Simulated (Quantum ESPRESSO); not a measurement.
**Carriers in LaSb (invented, zincblende type)**

Wanted: the gap, valleys, effective masses and constant-relaxation-time transport of LaSb (invented, zincblende type).

Method: DFT PBE, scalar-relativistic, plane waves, GBRV ultrasoft pseudopotentials, in Quantum ESPRESSO 7.5.

### 1. Starting point

The structure is cubic, space group F-43m (No. 216). The conventional cell has a = 8.060 Å, b = 8.060 Å, c = 8.060 Å, α = 90.00°, β = 90.00°, γ = 90.00°. Nearest to La lie 4 Sb at 3.49 Å. Nearest to Sb lie 4 La at 3.49 Å. Farther neighbours are not listed.

### 2. A first look on a coarse mesh

A cheap first run: it tells metal from semiconductor and sets the mesh and the occupations of what follows.

File probe.in:

```
 &control
    calculation='scf',
    prefix='x',
    outdir='./tmp',
    pseudo_dir='./pseudo',
    tprnfor=.true.,
    tstress=.true.,
    verbosity='high',
 /
 &system
    ibrav=0,
    nat=2,
    ntyp=2,
    ecutwfc=40.0,
    ecutrho=240.0,
    occupations='smearing',
    smearing='gaussian',
    degauss=0.01,
 /
 &electrons
    conv_thr=1.0d-07,
    mixing_beta=0.7,
    electron_maxstep=100,
 /
ATOMIC_SPECIES
 La    138.9055  La.upf
 Sb    121.7600  Sb.upf
CELL_PARAMETERS angstrom
     0.000000000    4.029900000    4.029900000
     4.029900000    0.000000000    4.029900000
     4.029900000    4.029900000    0.000000000
ATOMIC_POSITIONS crystal
 La     0.000000000   0.000000000   0.000000000
 Sb     0.250000000   0.250000000   0.250000000
K_POINTS automatic
 4 4 4 0 0 0
```

Run with:

```bash
$ OMP_NUM_THREADS=1 mpirun -n 4 pw.x -nk 4 -in probe.in > probe.out
```

What it wrote:

```text
Program PWSCF v.7.5

     This program is part of the open-source Quantum ESPRESSO suite
     for quantum simulation of materials; please cite
         "P. Giannozzi et al., J. Phys.:Condens. Matter 21 395502 (2009);
         "P. Giannozzi et al., J. Phys.:Condens. Matter 29 465901 (2017);
         "P. Giannozzi et al., J. Chem. Phys. 152 154105 (2020);
     in publications or presentations arising from this work. More details at

     Message from routine setup:
     using ibrav=0 with symmetry is DISCOURAGED, use correct ibrav instead

     G-vector sticks info
     --------------------
     sticks:   dense  smooth     PW     G-vecs:    dense   smooth      PW
     Sum        1915    1285    367                55369    30395    4645

     Using Slab Decomposition

     bravais-lattice index     =            0
     lattice parameter (alat)  =      10.7698  a.u.
     unit-cell volume          =     883.3024 (a.u.)^3
     number of atoms/cell      =            2
     number of atomic types    =            2
     number of electrons       =        26.00
     number of Kohn-Sham states=           17
     kinetic-energy cutoff     =      40.0000  Ry
     charge density cutoff     =     240.0000  Ry
     scf convergence threshold =      1.0E-07
     mixing beta               =       0.7000
     number of iterations used =            8  plain     mixing
     Exchange-correlation=  SLA  PW   PBX  PBC
                           (   1   4   3   4   0   0   0)

     celldm(1)=  10.769812  celldm(2)=   0.000000  celldm(3)=   0.000000
     celldm(4)=   0.000000  celldm(5)=   0.000000  celldm(6)=   0.000000

     crystal axes: (cart. coord. in units of alat)
               a(1) = (   0.000000   0.707107   0.707107 )
               a(2) = (   0.707107   0.000000   0.707107 )
               a(3) = (   0.707107   0.707107   0.000000 )

     reciprocal axes: (cart. coord. in units 2 pi/alat)
               b(1) = ( -0.707107  0.707107  0.707107 )
               b(2) = (  0.707107 -0.707107  0.707107 )
               b(3) = (  0.707107  0.707107 -0.707107 )

     PseudoPot. # 1 for La read from file:
     ./pseudo/La.upf
     Pseudo is Ultrasoft + core correction, Zval = 11.0
     Using radial grid of  995 points,  8 beta functions with:
                l(1) =   0
                l(2) =   0
                l(3) =   1
                l(4) =   1
                l(5) =   2
                l(6) =   2
                l(7) =   3
                l(8) =   3
     Q(r) pseudized with  8 coefficients,  rinner =    1.700   1.700   1.700
                                                       1.700   1.700   1.700
                                                       1.700

     PseudoPot. # 2 for Sb read from file:
     ./pseudo/Sb.upf
     Pseudo is Ultrasoft + core correction, Zval = 15.0
     Using radial grid of  891 points,  6 beta functions with:
                l(1) =   0
                l(2) =   0
                l(3) =   1
                l(4) =   1
                l(5) =   2
                l(6) =   2
     Q(r) pseudized with  8 coefficients,  rinner =    1.350   1.350   1.350
                                                       1.350   1.350

     atomic species   valence    mass     pseudopotential
     La               11.00   138.90550     La( 1.00)
     Sb               15.00   121.76000     Sb( 1.00)

     24 Sym. Ops. (no inversion) found

                                    s                        frac. trans.

      isym =  1     identity

 cryst.   s( 1) = (     1          0          0      )
                  (     0          1          0      )
                  (     0          0          1      )

 cart.    s( 1) = (  1.0000000 -0.0000000  0.0000000 )
                  ( -0.0000000  1.0000000  0.0000000 )
                  ( -0.0000000  0.0000000  1.0000000 )

      isym =  2     180 deg rotation - cart. axis [0,0,1]

 cryst.   s( 2) = (     0          1         -1      )
                  (     1          0         -1      )
                  (     0          0         -1      )

 cart.    s( 2) = ( -1.0000000  0.0000000  0.0000000 )
                  (  0.0000000 -1.0000000  0.0000000 )
                  (  0.0000000 -0.0000000  1.0000000 )

      isym =  3     180 deg rotation - cart. axis [0,1,0]

 cryst.   s( 3) = (     0         -1          1      )
                  (     0         -1          0      )
                  (     1         -1          0      )

 cart.    s( 3) = ( -1.0000000 -0.0000000 -0.0000000 )
                  (  0.0000000  1.0000000 -0.0000000 )
                  (  0.0000000  0.0000000 -1.0000000 )

      isym =  4     180 deg rotation - cart. axis [1,0,0]

 cryst.   s( 4) = (    -1          0          0      )
                  (    -1          0          1      )
                  (    -1          1          0      )

 cart.    s( 4) = (  1.0000000  0.0000000 -0.0000000 )
                  ( -0.0000000 -1.0000000 -0.0000000 )
                  ( -0.0000000 -0.0000000 -1.0000000 )

      isym =  5     120 deg rotation - cart. axis [-1,-1,-1]

 cryst.   s( 5) = (     0          0          1      )
[...]
cart.    s( 5) = (  0.0000000  1.0000000 -0.0000000 )
[...]
isym =  6     120 deg rotation - cart. axis [-1,1,1]

 cryst.   s( 6) = (     1         -1          0      )
[...]
cart.    s( 6) = ( -0.0000000 -1.0000000 -0.0000000 )
[...]
isym =  7     120 deg rotation - cart. axis [1,1,-1]

 cryst.   s( 7) = (    -1          1          0      )
[...]
cart.    s( 7) = ( -0.0000000  1.0000000  0.0000000 )
[...]
isym =  8     120 deg rotation - cart. axis [1,-1,1]

 cryst.   s( 8) = (     0          0         -1      )
[...]
cart.    s( 8) = (  0.0000000 -1.0000000  0.0000000 )
[...]
isym =  9     120 deg rotation - cart. axis [1,1,1]

 cryst.   s( 9) = (     0          1          0      )
[...]
cart.    s( 9) = ( -0.0000000  0.0000000  1.0000000 )
[...]
isym = 10     120 deg rotation - cart. axis [-1,1,-1]

 cryst.   s(10) = (    -1          0          1      )
[...]
cart.    s(10) = (  0.0000000 -0.0000000  1.0000000 )
[...]
isym = 11     120 deg rotation - cart. axis [1,-1,-1]

 cryst.   s(11) = (     1          0         -1      )
[...]
cart.    s(11) = (  0.0000000  0.0000000 -1.0000000 )
[...]
Davidson diagonalization with overlap

---- Real-time Memory Report at c_bands before calling an iterative solver
           200 MiB given to the printing process from OS
            59 MiB allocation reported by mallinfo(arena+hblkhd)
------------------
     ethr =  2.08E-08,  avg # of iterations =  4.1

     negative rho (up, down):  5.171E-02 0.000E+00

     End of self-consistent calculation

          k = 0.0000 0.0000 0.0000 (  3767 PWs)   bands (ev):

   -30.3711 -23.8597 -23.8597 -23.8597 -23.8549 -23.8549 -13.8889 -13.8889
   -13.8889  -4.1955   2.5830   2.5830   2.5830   4.3542   4.5904   4.5917
     5.1702

     occupation numbers
     1.0000   1.0000   1.0000   1.0000   1.0000   1.0000   1.0000   1.0000
     1.0000   1.0000   1.0000   1.0000   1.0000   0.0000   0.0000   0.0000
     0.0000

          k = 0.1768 0.1768-0.1768 (  3756 PWs)   bands (ev):

   -30.3709 -23.8596 -23.8596 -23.8593 -23.8549 -23.8549 -13.9017 -13.8907
   -13.8907  -4.1006   2.2882   2.6855   2.6855   4.5155   4.5802   4.5911
     4.5922

     occupation numbers
     1.0000   1.0000   1.0000   1.0000   1.0000   1.0000   1.0000   1.0000
     1.0000   1.0000   1.0000   1.0000   1.0000   0.0000   0.0000   0.0000
     0.0000

          k =-0.3536-0.3536 0.3536 (  3798 PWs)   bands (ev):

   -30.3707 -23.8596 -23.8596 -23.8589 -23.8549 -23.8549 -13.9144 -13.8925
   -13.8925  -4.0056   2.2065   2.7757   2.7757   4.5445   4.5623   4.5844
     4.5859

     occupation numbers
     1.0000   1.0000   1.0000   1.0000   1.0000   1.0000   1.0000   1.0000
     1.0000   1.0000   1.0000   1.0000   1.0000   0.0000   0.0000   0.0000
     0.0000

          k = 0.3536 0.0000 0.0000 (  3767 PWs)   bands (ev):

   -30.3708 -23.8596 -23.8596 -23.8592 -23.8549 -23.8549 -13.9022 -13.8931
   -13.8931  -4.0690   2.1523   2.7865   2.7865   4.5246   4.5741   4.5796
     4.5908

     occupation numbers
     1.0000   1.0000   1.0000   1.0000   1.0000   1.0000   1.0000   1.0000
     1.0000   1.0000   1.0000   1.0000   1.0000   0.0000   0.0000   0.0000
     0.0000

          k =-0.1768-0.5303 0.5303 (  3775 PWs)   bands (ev):

[...]
4.5880

     occupation numbers
[...]
0.0000

          k = 0.0000-0.3536 0.3536 (  3775 PWs)   bands (ev):

[...]
4.5777

     occupation numbers
[...]
0.0000

          k =-0.7071 0.0000 0.0000 (  3812 PWs)   bands (ev):

   -30.3706 -23.8594 -23.8594 -23.8588 -23.8549 -23.8549 -13.9154 -13.8974
   -13.8974  -3.9425   1.9810   3.0722   3.0722   4.5225   4.5663   4.5865
     4.6517

     occupation numbers
     1.0000   1.0000   1.0000   1.0000   1.0000   1.0000   1.0000   1.0000
     1.0000   1.0000   1.0000   1.0000   1.0000   0.0000   0.0000   0.0000
     0.0000

          k =-0.7071 0.3536 0.0000 (  3736 PWs)   bands (ev):

   -30.3706 -23.8595 -23.8594 -23.8588 -23.8549 -23.8549 -13.9120 -13.9008
   -13.8975  -3.9429   2.3862   2.5151   3.0785   4.5144   4.5592   4.5717
     4.5776

     occupation numbers
     1.0000   1.0000   1.0000   1.0000   1.0000   1.0000   1.0000   1.0000
     1.0000   1.0000   1.0000   1.0000   1.0000   0.0000   0.0000   0.0000
     0.0000

     the Fermi energy is     3.6909 ev

!    total energy              =    -287.57393898 Ry
     estimated scf accuracy    <       0.00000007 Ry
     smearing contrib. (-TS)   =      -0.00000000 Ry
     internal energy E=F+TS    =    -287.57393898 Ry

     The total energy is F=E-TS. E is the sum of the following terms:
     one-electron contribution =    -159.62413640 Ry
     hartree contribution      =      86.57973820 Ry
     xc contribution           =     -92.99952452 Ry
     ewald contribution        =    -121.53001626 Ry

     convergence has been achieved in   9 iterations

     negative rho (up, down):  5.171E-02 0.000E+00

     Forces acting on atoms (cartesian axes, Ry/au):

     atom    1 type  1   force =     0.00000000    0.00000000    0.00000000
     atom    2 type  2   force =     0.00000000    0.00000000    0.00000000
     The non-local contrib.  to forces
     atom    1 type  1   force =    -0.00000000   -0.00000000    0.00000000
     atom    2 type  2   force =    -0.00000000   -0.00000000    0.00000000
     The ionic contribution  to forces
     atom    1 type  1   force =     0.00000000    0.00000000    0.00000000
     atom    2 type  2   force =     0.00000000   -0.00000000    0.00000000
     The local contribution  to forces
     atom    1 type  1   force =     0.00000000    0.00000000    0.00000000
     atom    2 type  2   force =    -0.00000000   -0.00000000   -0.00000000
     The core correction contribution to forces
     atom    1 type  1   force =     0.00000000    0.00000000    0.00000000
     atom    2 type  2   force =    -0.00000000   -0.00000000   -0.00000000
     The Hubbard contrib.    to forces
     atom    1 type  1   force =     0.00000000    0.00000000    0.00000000
     atom    2 type  2   force =     0.00000000    0.00000000    0.00000000
     The SCF correction term to forces
     atom    1 type  1   force =    -0.00000000    0.00000000   -0.00000000
     atom    2 type  2   force =     0.00000000    0.00000000    0.00000000

     Total force =     0.000000     Total SCF correction =     0.000000

     Computing stress (Cartesian axis) and pressure

     negative rho (up, down):  5.171E-02 0.000E+00
          total   stress  (Ry/bohr**3)                   (kbar)     P=      -53.65
  -0.00036469   0.00000000   0.00000000          -53.65        0.00        0.00
  -0.00000000  -0.00036469  -0.00000000           -0.00      -53.65       -0.00
   0.00000000  -0.00000000  -0.00036469            0.00       -0.00      -53.65

     kinetic stress (kbar)   5895.56      0.00     -0.00
                                0.00   5895.56      0.00
                               -0.00      0.00   5895.56

     local   stress (kbar)  -1906.04      0.00      0.00
                                0.00  -1906.04      0.00
                                0.00      0.00  -1906.04

     nonloc. stress (kbar)    101.91     -0.00      0.00
                               -0.00    101.91     -0.00
                                0.00     -0.00    101.91

     hartree stress (kbar)   4806.33      0.00      0.00
                                0.00   4806.33      0.00
                                0.00      0.00   4806.33

     exc-cor stress (kbar)   8478.18     -0.00      0.00
                               -0.00   8478.18     -0.00
                                0.00     -0.00   8478.18

     corecor stress (kbar) -10683.05     -0.00      0.00
                               -0.00 -10683.05     -0.00
                                0.00     -0.00 -10683.05

     ewald   stress (kbar)  -6746.53      0.00      0.00
                                0.00  -6746.53      0.00
                                0.00      0.00  -6746.53

     hubbard stress (kbar)      0.00      0.00      0.00
                                0.00      0.00      0.00
[...]
DFT-D   stress (kbar)      0.00      0.00      0.00
[...]
XDM     stress (kbar)      0.00      0.00      0.00
[...]
dft-nl  stress (kbar)      0.00      0.00      0.00
                                0.00      0.00      0.00
                                0.00      0.00      0.00

     TS-vdW  stress (kbar)      0.00      0.00      0.00
                                0.00      0.00      0.00
                                0.00      0.00      0.00

     MDB     stress (kbar)      0.00      0.00      0.00
                                0.00      0.00      0.00
                                0.00      0.00      0.00

     3D-RISM stress (kbar)      0.00      0.00      0.00
                                0.00      0.00      0.00
                                0.00      0.00      0.00

     Writing all to output data dir ./tmp/x.save/ :
     XML data file, charge density, pseudopotentials, collected wavefunctions

   JOB DONE.
```

The job ended after 11 s (4 MPI ranks of Arm Neoverse V1, shared host; peak memory 0.2 GiB; 43 s of CPU time).

Numbers from this step:

```
free energy                  : -3912.6428 eV
energy per atom              : -1956.3214 eV
volume per atom              : 65.45 Å³
pressure                     : -5.365 GPa
gap on the ground-state mesh : 1.276 eV
```

The cell starts stretched (-5.4 GPa), and the mesh shows a gap of 1.28 eV.

[end of part 1 of 6]

[Launcher and loader lines and one remark on files are left out of these logs.]

[Logs are printed without paths, hosts, clocks, repeated set-up lines and the standing remarks that a program may print on its own settings, such as how far it seeks lower states.]

[Hosts, paths, dates, database ids (printed as entryN), source tags and the programs' standing remarks are cut or masked in the printed files.]
